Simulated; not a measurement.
## SnSe2/SnSe2 (1T bilayer): the gap up the ladder of methods

Aim: the gap of SnSe2/SnSe2 (1T bilayer) at several levels of theory on one structure, with the time that each takes.

Main program and level: unnamed code; density functionals, hybrids and G0W0, plane waves, PAW.

## (1) Starting point

The cell holds 6 atoms: 2 Sn and 4 Se. Cell: a = 3.823 Å, b = 3.823 Å, c = 43.300 Å, α = 90.0°, β = 90.0°, γ = 120.0°. Regions: layer 1 (SnSe2), 3 atoms (1 Sn and 2 Se); layer 2 (SnSe2), 3 atoms (1 Sn and 2 Se). Vacuum lies along c.

The structure was relaxed with PBE-D3(BJ). At the settings of the band run the largest force is still 0.09 eV/Å. The runs that relaxed it are not among those shown. The Coulomb interaction is cut off across the vacuum.

The logs state that the PAW files were generated under PBE.

## (2) PBE on the 6×6×1 mesh

Levels along a band path and on the mesh show where this functional puts the band edges.

This step: DFT, PBE, plane waves, PAW; PAW set soft_1.

input.yaml reads:

```yaml
crystal:
  lattice:
    - [3.8231287535, 0.0, 0.0]
    - [-1.9115643767, 3.3109266225, 0.0]
    - [0.0, 0.0, 43.3]
  atoms:
    - { symbol: Sn, position: [0.0, 0.0, 0.4207572842] }
    - { symbol: Se, position: [0.3333333333, 0.6666666667, 0.4577396926] }
    - { symbol: Se, position: [0.6666666667, 0.3333333333, 0.383790764] }
    - { symbol: Sn, position: [0.6666666667, 0.3333333333, 0.5792427158] }
    - { symbol: Se, position: [0.0, 0.0, 0.616209236] }
    - { symbol: Se, position: [0.3333333333, 0.6666666667, 0.5422603074] }
  periodic: [true, true, false]
kpoints:
  mp_grid: { grid: [6, 6, 1] }
  band_path:
    path:
      - [0, 0, 0]
      - [0.5, 0, 0]
      - [0.3333333333333, 0.3333333333333, 0]
      - [0, 0, 0]
    npoints: 10
hamiltonian:
  xc: pbe
  pseudopotentials: { kind: paw, paw: { folder: soft_1 } }
scf:
  occupations: { method: fermi_dirac, width: 0.02 }
  n_extra_bands: 6
output:
  eigenvalues: true
  forces: true
  stress: true
  write_density: true
  write_potential: true
  elf: true
  volumetric_format: npy
```

Command:

```bash
> dft run input.yaml --threads 4 --pin off --max-ram 17510MiB --backend cpu --events-out ev --progress --plain --runs-dir out
```

Numbers of over 12 decimals in the logs are rounded to 6 here.

The program printed:

```text
scf.n_extra_bands = 6 over 46 filled bands (N_el = 92.0): the run solves 52 bands
Engine: dft, x86_64-unknown-linux-gnu
Pseudopotentials: kind: paw
Pseudopotential: Sn, paw, valence charge 14, recommended cutoff 420 eV (normal), soft_1/Sn.paw
Pseudopotential: Se, paw, valence charge 16, recommended cutoff 420 eV (normal), soft_1/Se.paw
Functional definition: PBE
  parameter kappa = 0.804
  parameter beta = 0.066725
  exchange = pbe_x(kappa = kappa, mu = beta*pi^2/3)
  correlation = pbe_c(beta = beta)
Crystal: 6 atoms, lattice volume = 548.096 Å³
Basis set: ecut = 420 eV, 10681 PW (Γ), exchange–correlation on 54×54×600 points (8 copies of the dense FFT grid, shifted against one another)
Bands: 52, of which v1, the nominal top of the filled ones, is band 46 counted from 1 (45 counted from 0)
Symmetry: 12 space group operations
Space group: P-3m1 (ITA 164), of the structure as read, at distance tolerance 8.2e-5 Å
k-points: 7 of 36
Non-local potential: Sn, projectors of the file, l = 0: 2, l = 1: 2, l = 2: 2, l = 3: 1
Non-local potential: Se, projectors of the file, l = 0: 2, l = 1: 2, l = 2: 3, l = 3: 1
PAW form: soft (Blöchl's): semilocal exchange-correlation on the pseudo side does not see the compensation charge
PAW one-centre angular grid: Sn, 590 points (default); XC on 64 Gauss nodes
PAW one-centre angular grid: Se, 590 points (default); XC on 64 Gauss nodes
Initial density: superposition of atomic densities (neutral atoms: chi_scale 0, normalization atom)
Initial wavefunctions: pseudopotential atomic-orbital guess
Functional: x = pbe(κ = 0.804, μ = 0.219515), c = pbe(β = 0.066725)
iter 1 solved again at ethr=2.23e-3 eV; its pass at ethr=3.10e-3 eV (dr2=2.06e0 eV) is discarded
SCF iter   1: F=—  HF=-33927.456320 eV  |F-HF|=—  |Δ(HF+E_count)|=         —  Δρ=1.59e-2  dr2=2.07e0  ethr=2.23e-3  ⟨swp⟩=1.7  Hψ=2350  notcnv=0
preconditioner: auto → Resta (q_TF=auto, 2.026 Å⁻¹)  ε∞=1.6  [insulator: Δε(μ)=1.008 eV  Ē_g=14.669 eV  σ=0.020 eV  W_gap=1.00  n_scr=80 (ndim 8)  ℏωp=11.4 eV  f_vac=0.687  D(μ)=0.00/eV (n_scr^D=0)  ε∞_Penn≈1.6  vacuum switching on, ρ_ref=1.6e-2 e/Å³]
SCF iter   2: F=—  HF=-33926.930634 eV  |F-HF|=—  |Δ(HF+E_count)|=   5.26e-1  Δρ=6.96e-3  dr2=2.77e-1  ethr=2.23e-3  ⟨swp⟩=4.1  Hψ=670  notcnv=0
SCF iter   3: F=—  HF=-33926.898701 eV  |F-HF|=—  |Δ(HF+E_count)|=   3.19e-2  Δρ=3.57e-3  dr2=6.23e-2  ethr=3.01e-4  ⟨swp⟩=3.9  Hψ=649  notcnv=0  defer=10
SCF iter   4: F=—  HF=-33926.899872 eV  |F-HF|=—  |Δ(HF+E_count)|=   1.17e-3  Δρ=1.07e-3  dr2=3.73e-2  ethr=6.78e-5  ⟨swp⟩=3.7  Hψ=602  notcnv=0  defer=10
SCF iter   5: F=—  HF=-33926.901654 eV  |F-HF|=—  |Δ(HF+E_count)|=   1.78e-3  Δρ=9.28e-4  dr2=4.94e-2  ethr=4.06e-5  ⟨swp⟩=3.7  Hψ=534  notcnv=0  defer=10
SCF iter   6: F=—  HF=-33926.897707 eV  |F-HF|=—  |Δ(HF+E_count)|=   3.95e-3  Δρ=3.81e-4  dr2=6.82e-3  ethr=4.06e-5  ⟨swp⟩=3.0  Hψ=470  notcnv=0  defer=10
SCF iter   7: F=—  HF=-33926.897053 eV  |F-HF|=—  |Δ(HF+E_count)|=   6.54e-4  Δρ=1.06e-4  dr2=5.08e-4  ethr=7.42e-6  ⟨swp⟩=2.6  Hψ=543  notcnv=0  defer=10
SCF iter   8: F=—  HF=-33926.897033 eV  |F-HF|=—  |Δ(HF+E_count)|=   2.04e-5  Δρ=1.78e-5  dr2=1.62e-6  ethr=5.52e-7  ⟨swp⟩=2.7  Hψ=448  notcnv=0  defer=10
SCF iter   9: F=—  HF=-33926.896998 eV  |F-HF|=—  |Δ(HF+E_count)|=   3.45e-5  Δρ=8.69e-6  dr2=3.36e-7  ethr=1.77e-9  ⟨swp⟩=4.3  Hψ=863  notcnv=0  defer=10
SCF iter  10: F=—  HF=-33926.896999 eV  |F-HF|=—  |Δ(HF+E_count)|=   1.83e-7  Δρ=7.08e-6  dr2=5.48e-7  ethr=1.09e-10  ⟨swp⟩=23.7  Hψ=4246  notcnv=0
SCF iter  11: F=-33926.896998 eV  HF=-33926.896998 eV  |F-HF|=2.77e-8  |Δ(HF+E_count)|=   1.92e-7  Δρ=1.69e-6  dr2=2.87e-8  ethr=1.09e-10  ⟨swp⟩=10.9  Hψ=3162  notcnv=0
SCF 1 converged in 11 iterations: F = -33926.896998 eV  dr2 = 2.87e-8
[...]
NSCF: frozen V_eff on 31 k-points
SCF converged after 11 iterations
Free energy (F): -33926.896998 eV
Harris-Foulkes:  -33926.896998 eV  (|F-HF|=2.77e-8)
Internal energy: -33926.896998 eV  (E = F + TS)
E sigma→0 (E₀):  -33926.896998 eV
Fermi energy:    -5.581851 eV
--- Per-component energies (eV) ---
  E_band       = -2998.043404
  E_kinetic    = 778.865436
  E_local      = -410742.197480  (includes V_loc(G=0)·N_el)
  E_nonlocal   = -1127.300182
  E_hartree    = 205009.315140
  E_xc         = -590.347028
  E_vxc        = -519.880121  (∫ρ·V_xc dr)
  E_paw        = -17263.526159  (= ΣΔE_a)
  E_vpaw       = -1406.196627  (= ΣTr[D̂ρ^β])
  E_aug_tail   = -0.000947  (compensation charges beyond the density's cutoff)
  E_ewald      = 190008.294222
  E_smearing   = -0.000000  (= −TS)
  E_closure    = 0.000000  (closes the sum)
  Σ components = -33926.896998   (vs F -33926.896998, Δ=0.00e0)
--- Forces (eV/Å), atoms counted from 1 ---
  atom   1  Sn     0.00000000     0.00000000    -0.03707000
  atom   2  Se     0.00000000     0.00000000     0.00031780
  atom   3  Se     0.00000000    -0.00000000    -0.09066456
  atom   4  Sn    -0.00000000    -0.00000000     0.03707000
  atom   5  Se     0.00000000     0.00000000     0.09066456
  atom   6  Se    -0.00000000    -0.00000000    -0.00031780
  max |Σ_I F_I| component: 1.07e-17 eV/Å
--- 2D stress c σ (N/m, compression-positive) ---
        2.271504      -0.000000       0.000000
        0.000000       2.271504       0.000000
        0.000000       0.000000       0.000000
  P = ½ c Tr σ = 2.2715 N/m
--- Band table (eV; the first three rows and the last of 7) ---
  k-point 0: bands = [... 42 lower, -6.0586, -6.0586, -6.0090, -6.0090, -4.5687, -4.0183, -2.8716, -2.7919, ... 2 higher]
  k-point 1: bands = [... 42 lower, -7.0613, -6.5913, -6.0077, -5.9466, -3.8217, -3.5979, -2.1827, -1.9205, ... 2 higher]
  k-point 2: bands = [... 42 lower, -6.9981, -6.4507, -6.2268, -6.1555, -4.7375, -4.6190, -1.9459, -1.5799, ... 2 higher]
  k-point 6: bands = [... 42 lower, -7.1961, -6.8601, -6.8601, -6.5247, -4.1952, -4.1952, -1.0353, -0.8112, ... 2 higher]
```

It took 6.4 s on 4 threads of AMD EPYC 9R14 (Zen 4), shared host; peak memory 1.3 GiB.

Reading the cycles: dr2 is the Hartree energy of the density residual (eV), the measure of convergence; HF is the Harris–Foulkes estimate of the energy, which meets the free energy F at convergence.

This step gave:

```yaml
filled_bands: 46
gap: 0.7041 eV
valence_top_at: k = (0.100, 0.000, 0.000)
conduction_bottom_at: M
least_direct_gap: 1.046 eV
cell_height: 43.3 Å
thickness_between_outer_atoms: 10.06 Å
ionisation_potential_top_face: 5.936 eV
electron_affinity_top_face: 5.232 eV
```

Over mesh and path the gap is 0.704 eV, from k = (0.100, 0.000, 0.000) to k = (0.500, 0.000, 0.000). The least direct gap found is 1.046 eV, at k = (0.500, 0.000, 0.000).

## (3) PBE+SOC on the 6×6×1 mesh

This run has two-component orbitals with spin-orbit coupling.

This step: DFT, PBE with spin-orbit coupling, plane waves, PAW; PAW set soft_1.

input.yaml, the sections that differ from step 2:

```yaml
kpoints:
  mp_grid: { grid: [6, 6, 1] }
  band_path:
    path:
      - [0.0, 0.0, 0.0]
      - [0.5, 0.0, 0.0]
      - [0.3333333333, 0.3333333333, 0.0]
      - [0.1, 0.0, 0.0]
    npoints: 1
hamiltonian:
  xc: pbe
  pseudopotentials: { kind: paw_fr, paw: { folder: soft_1 } }
scf:
  occupations: { method: fermi_dirac, width: 0.02 }
  n_extra_bands: 12
magnetization:
  noncollinear: true
  spin_orbit: true
# crystal, output: as in step 2
```

The program printed:

```text
[...]
non-collinear run that drives no moment, with spin-orbit: no starting moment large enough to seed its density (crystal.atoms[].spin), no starting occupations that ask for one, no magnetisation constraint and no magnetic field, so the semilocal B_xc is pinned to zero
Crystal: 6 atoms, lattice volume = 548.096 Å³
Basis set: ecut = 420 eV, 10681 PW (Γ), exchange–correlation on 54×54×600 points (8 copies of the dense FFT grid, shifted against one another)
Bands: 104, of which v1, the nominal top of the filled ones, is band 92 counted from 1 (91 counted from 0)
Symmetry: 12 space group operations + 12 with time reversal
[...]
k-points: 7 of 36
Projection manifold: j_resolved (fully-relativistic pseudo-atomic orbitals)
[...]
atom   2  Se     0.00000000     0.00000000     0.00583582
  atom   3  Se     0.00000000    -0.00000000    -0.09597544
  atom   4  Sn    -0.00000000    -0.00000000     0.03687895
  atom   5  Se     0.00000000     0.00000000     0.09597544
  atom   6  Se    -0.00000000    -0.00000000    -0.00583582
  max |Σ_I F_I| component: 1.73e-17 eV/Å
--- 2D stress c σ (N/m, compression-positive) ---
        2.325242      -0.000000       0.000000
       -0.000000       2.325242       0.000000
        0.000000       0.000000       0.000000
  P = ½ c Tr σ = 2.3252 N/m
--- Band table (eV; the first three rows and the last of 7) ---
  k-point 0: bands = [... 88 lower, -5.9216, -5.9216, -5.8715, -5.8715, -4.5509, -4.5509, -4.0018, -4.0018, ... 8 higher]
  k-point 1: bands = [... 88 lower, -5.9913, -5.9913, -5.9343, -5.9343, -3.8139, -3.8139, -3.5948, -3.5948, ... 8 higher]
  k-point 2: bands = [... 88 lower, -6.1817, -6.1817, -6.1383, -6.1383, -4.7254, -4.7254, -4.6083, -4.6083, ... 8 higher]
  k-point 6: bands = [... 88 lower, -6.8226, -6.8226, -6.5214, -6.5214, -4.1887, -4.1887, -4.1880, -4.1880, ... 8 higher]
[key lines of the parts left out:]
SCF converged after 11 iterations
Magnetization: |M| = 0.0000 μB,  M = (+0.0000, +0.0000, +0.0000) μB
Free energy (F): -33931.843105 eV
Fermi energy:    -5.550235 eV
```

Elapsed: 31 s, on 4 threads; peak memory 3.4 GiB.

This step gave:

| Property | Result |
| --- | --- |
| gap | 0.6587 eV |
| valence top at | Γ |
| conduction bottom at | M |
| least direct gap | 1.047 eV |
| cell height | 43.3 Å |
| thickness between outer atoms | 10.06 Å |
| ionisation potential (top face) | 5.871 eV |
| electron affinity (top face) | 5.213 eV |

Over mesh and listed points the gap is 0.659 eV, from k = Γ to k = (0.500, 0.000, 0.000). The least direct gap found is 1.047 eV, at k = (0.500, 0.000, 0.000). PBE+SOC against PBE: 0.659 − 0.704 = −0.045 eV. Mesh, set of files and cutoff are the same, but the valence top lies at another k point, so this need not be the shift of one pair of states. The spin-orbit run sees mesh and listed points alone, so its gap is an upper bound: the coupling can move an edge off these points, and the change over the zone, its sign included where it is small, is not known. The program's warnings for this run: xc potential rough in thin density.

## (4) HSE06 on the 6×6×1 mesh

HSE06 mixes in a quarter of exact exchange at short range.

This step: DFT, HSE06, plane waves, PAW; PAW set soft_1.

input.yaml, the sections that differ from step 3:

```yaml
hamiltonian:
  xc: hse06
  pseudopotentials: { kind: paw, paw: { folder: soft_1 } }
scf:
  occupations: { method: fixed }
  n_extra_bands: 6
output:
  eigenvalues: true
# crystal, kpoints: as in step 3
# magnetization: removed
```

The program printed:

```text
[...]
davidson cushion auto → on  (no smearing: the cushion is to keep the highest requested band from converging to the state above it; pin scf.eigensolver.cushion to override)
Crystal: 6 atoms, lattice volume = 548.096 Å³
Basis set: ecut = 420 eV, 10681 PW (Γ)
Bands: 52, of which v1, the nominal top of the filled ones, is band 46 counted from 1 (45 counted from 0)
[... 1 set-up line as in the run before ...]
[...]
k-points: 7 of 36
[...]
k-point 0: bands = [... 42 lower, -6.6081, -6.6081, -6.5548, -6.5548, -4.3731, -3.8021, -2.6079, -2.5225, ... 2 higher]
  k-point 1: bands = [... 42 lower, -7.7231, -7.2199, -6.5537, -6.4885, -3.6072, -3.3709, -1.8900, -1.6025, ... 2 higher]
  k-point 2: bands = [... 42 lower, -7.6658, -7.0690, -6.7950, -6.7190, -4.6067, -4.4748, -1.6379, -1.2497, ... 2 higher]
  k-point 6: bands = [... 42 lower, -7.8685, -7.5055, -7.5055, -7.1321, -4.0032, -4.0032, -0.6692, -0.4409, ... 2 higher]
  the weakly bound empty levels are not read free of the cell's end (exact_exchange)
[key lines of the parts left out:]
Free energy (F): -33941.130443 eV
Fermi energy:    -6.488517 eV
```

It took 2.7 min on 4 threads; peak memory 9.4 GiB; 10 min of CPU time.

This step gave:

```yaml
gap: 1.309 eV
valence_top_at: k = (0.100, 0.000, 0.000)
conduction_bottom_at: M
least_direct_gap: 1.688 eV
ionisation_potential_top_face: 6.478 eV
electron_affinity_top_face: 5.168 eV
exact_exchange_fraction: 0.25
```

Over mesh and listed points the gap is 1.309 eV, from k = (0.100, 0.000, 0.000) to k = (0.500, 0.000, 0.000). The least direct gap found is 1.688 eV, at k = (0.500, 0.000, 0.000). On the 6×6×1 mesh alone the same run gives 1.320 eV, so that mesh misses an edge of HSE06: 1.320 − 1.309 = +0.011 eV. HSE06 against PBE: 1.309 − 0.704 = +0.605 eV, with the same mesh, files and cutoff, and both edges at the same k points.

## (5) G0W0@PBE, 6×6×1 mesh, 808 empty bands, screening to 75 eV, PAW set soft_1 files

G0W0 replaces the xc potential by a self-energy built once from the orbitals of the start. Levels are corrected in the window of bands that the input names, at points of the mesh.

This step: G0W0 on PBE, plane waves, PAW; PAW set soft_1.

input.yaml, as its differences from that of step 4:

```diff
@@ -15,11 +15,4 @@
   mp_grid: { grid: [6, 6, 1] }
-  band_path:
-    path:
-      - [0.0, 0.0, 0.0]
-      - [0.5, 0.0, 0.0]
-      - [0.3333333333, 0.3333333333, 0.0]
-      - [0.1, 0.0, 0.0]
-    npoints: 1
 hamiltonian:
-  xc: hse06
+  xc: pbe
   pseudopotentials: { kind: paw, paw: { folder: soft_1 } }
@@ -27,4 +20,8 @@
   occupations: { method: fixed }
-  n_extra_bands: 6
-output:
-  eigenvalues: true
+  convergence: { dr2_threshold: 1.0e-10 }
+gw:
+  n_empty_bands: 808
+  ecut_chi: 75.0
+  qp_bands: [v2, c2]
+  qp_kpoints: band_edges
+  screening: { model: contour_deformation }
```

The program printed:

```text
[...]
Crystal: 6 atoms, lattice volume = 548.096 Å³
Basis set: ecut = 420 eV, 10681 PW (Γ)
Bands: 56, of which v1, the nominal top of the filled ones, is band 46 counted from 1 (45 counted from 0)
[... 1 set-up line as in the run before ...]
[...]
k-points: 7 of 36
[...]
2    48     -4.6189   -10.7905    -2.9878   -14.1878  0.7421    -4.2045    -4.2093  root
[...]
5    45     -6.6830   -16.9469     2.0062   -14.4628  0.6984    -7.1725    -7.1609  root
     5    46     -6.3307   -17.1235     1.8194   -14.8507  0.7116    -6.7930    -6.7841  root
     5    47     -4.3703   -11.3892    -2.8958   -14.7037  0.7345    -3.9467    -3.9516  root
     5    48     -4.2780   -11.4335    -3.0156   -14.8989  0.7318    -3.8216    -3.8282  root
[key lines of the parts left out:]
SCF converged after 13 iterations
Free energy (F): -33926.896973 eV
Fermi energy:    -5.946477 eV
```

The job ended after 8.8 min (4 threads; peak memory 8 GiB).

Numbers from this step:

| Item | Value |
| --- | --- |
| bands summed | 854 |
| plane waves in the screening matrix | 823 |
| G0W0 gap over the corrected points | 1.449 eV |
| k of the valence top | 0, 0.1667, 0 |
| k of the conduction bottom | 0, -0.5, 0 |
| starting gap on the mesh | 0.7147 eV |
| Z at the valence top | 0.7179 |
| Z at the conduction bottom | 0.7459 |
| least direct G0W0 gap over the corrected points | 1.807 eV |

Over 6 of 7 irreducible mesh points the G0W0 gap is 1.449 eV, from k = (0.000, 0.167, 0.000) to k = (0.000, -0.500, 0.000). The PBE gap of this run on the mesh is 0.715 eV. The two states that bound the G0W0 gap lie that far apart at the start, so the correction of the gap is 1.449 − 0.715 = +0.734 eV. The program's warnings for this run: eigensolver not converged.

## (6) The ladder

Each gap is the least one over the points named; times are wall times on shared hosts, not benchmarks. A G0W0 time includes the run's own self-consistent start. Runs with listed points see these and the mesh alone, so an edge that moves elsewhere is missed. Rows marked * are further runs, not shown as steps, whose inputs differ from the G0W0 step on the same start in the columns given; solver thresholds can differ too. Symmetry makes (0.500, 0.000, 0.000) and (0.000, -0.500, 0.000) one point.

| level | mesh | files, cutoff | bands summed, screening | points | gap (eV) | valence top | conduction bottom | least direct gap (eV) | time |
| --- | --- | --- | --- | --- | --- | --- | --- | --- | --- |
| PBE | 6×6×1 | soft_1 PAW, 420 eV | - | mesh and path | 0.704 | (0.100, 0.000, 0.000) | (0.500, 0.000, 0.000) | 1.046 | 6.4 s |
| PBE+SOC | 6×6×1 | soft_1 PAW, 420 eV | - | mesh and listed points | 0.659 | Γ | (0.500, 0.000, 0.000) | 1.047 | 31 s |
| HSE06 | 6×6×1 | soft_1 PAW, 420 eV | - | mesh and listed points | 1.309 | (0.100, 0.000, 0.000) | (0.500, 0.000, 0.000) | 1.688 | 2.7 min |
| G0W0@PBE* | 6×6×1 | soft_1 PAW, 420 eV | 372, 41 eV | 6 of 7 irreducible mesh points | 1.421 | (0.000, 0.167, 0.000) | (0.000, -0.500, 0.000) | 1.801 | 1.8 min |
| G0W0@PBE | 6×6×1 | soft_1 PAW, 420 eV | 854, 75 eV | 6 of 7 irreducible mesh points | 1.449 | (0.000, 0.167, 0.000) | (0.000, -0.500, 0.000) | 1.807 | 8.8 min |

## (7) Outcome

```
PBE, over mesh and path                                          : 0.704 eV
PBE+SOC, over mesh and listed points                             : 0.659 eV
HSE06, over mesh and listed points                               : 1.309 eV
G0W0@PBE (854 bands, 6×6×1), over 6 of 7 irreducible mesh points : 1.449 eV
known limits                                                     : finite bands, screening cutoff and k mesh; no spin-orbit coupling in G0W0
```

In words: The rows run from 0.659 eV (PBE+SOC) to 1.449 eV (G0W0@PBE (854 bands, 6×6×1)). They differ in bands and screening cutoff of G0W0 and the points over which the gap was sought as well as in level, so only pairs that share these are like for like. HSE06 against PBE: 1.309 − 0.704 = +0.605 eV, with the same mesh, files and cutoff, and both edges at the same k points. G0W0@PBE (854 bands, 6×6×1) moves the gap of its own start on the mesh by 1.449 − 0.715 = +0.734 eV, between the same two levels. Over mesh and path, PBE puts the valence top at k = (0.100, 0.000, 0.000), where no G0W0 correction was computed. The G0W0 gap over the whole zone is therefore not known from this run; at its settings it can only be equal to or under the 1.449 eV found, and no correction is carried over from another point. For the start itself the gap is 0.704 eV over mesh and path and 0.715 eV on the mesh of the G0W0 run. What spin-orbit coupling does to the G0W0 levels was not computed, so no sum with the G0W0 gap is formed. For G0W0@PBE: from 372 bands and 41 eV to 854 bands and 75 eV the gap moves by 1.449 − 1.421 = +0.028 eV; bands and screening cutoff rise together, so their parts are not told apart. Two runs can't test a law of convergence, so the limit is not known. For G0W0@PBE (854 bands, 6×6×1): the program's warnings for this run: eigensolver not converged. The G0W0 runs are scalar-relativistic. No pair of G0W0 runs that differ in the mesh alone is shown (6×6×1 is a supercell whose nearest images lie 23 Å apart), so the error from the mesh is not known here. G0W0 is shown with one set of atomic data (soft_1 PAW), so the error from the files is not known here.

[Paths, hosts, dates, memory and timing lines, banners, echoed tables and standing remarks are left out of the program output.]

[Logs are printed without paths, hosts, clocks, repeated set-up lines and the standing remarks that a program may print on its own settings, such as how far it seeks lower states.]

[Runs of the session that timed out or met a known fault of the program may be left out.]

[Cells called generated may have been cut or substituted from an entry of the Crystallography Open Database or the Materials Project.]

[Hosts, paths, dates, database ids (printed as entryN), source tags and the programs' standing remarks are cut or masked in the printed files.]
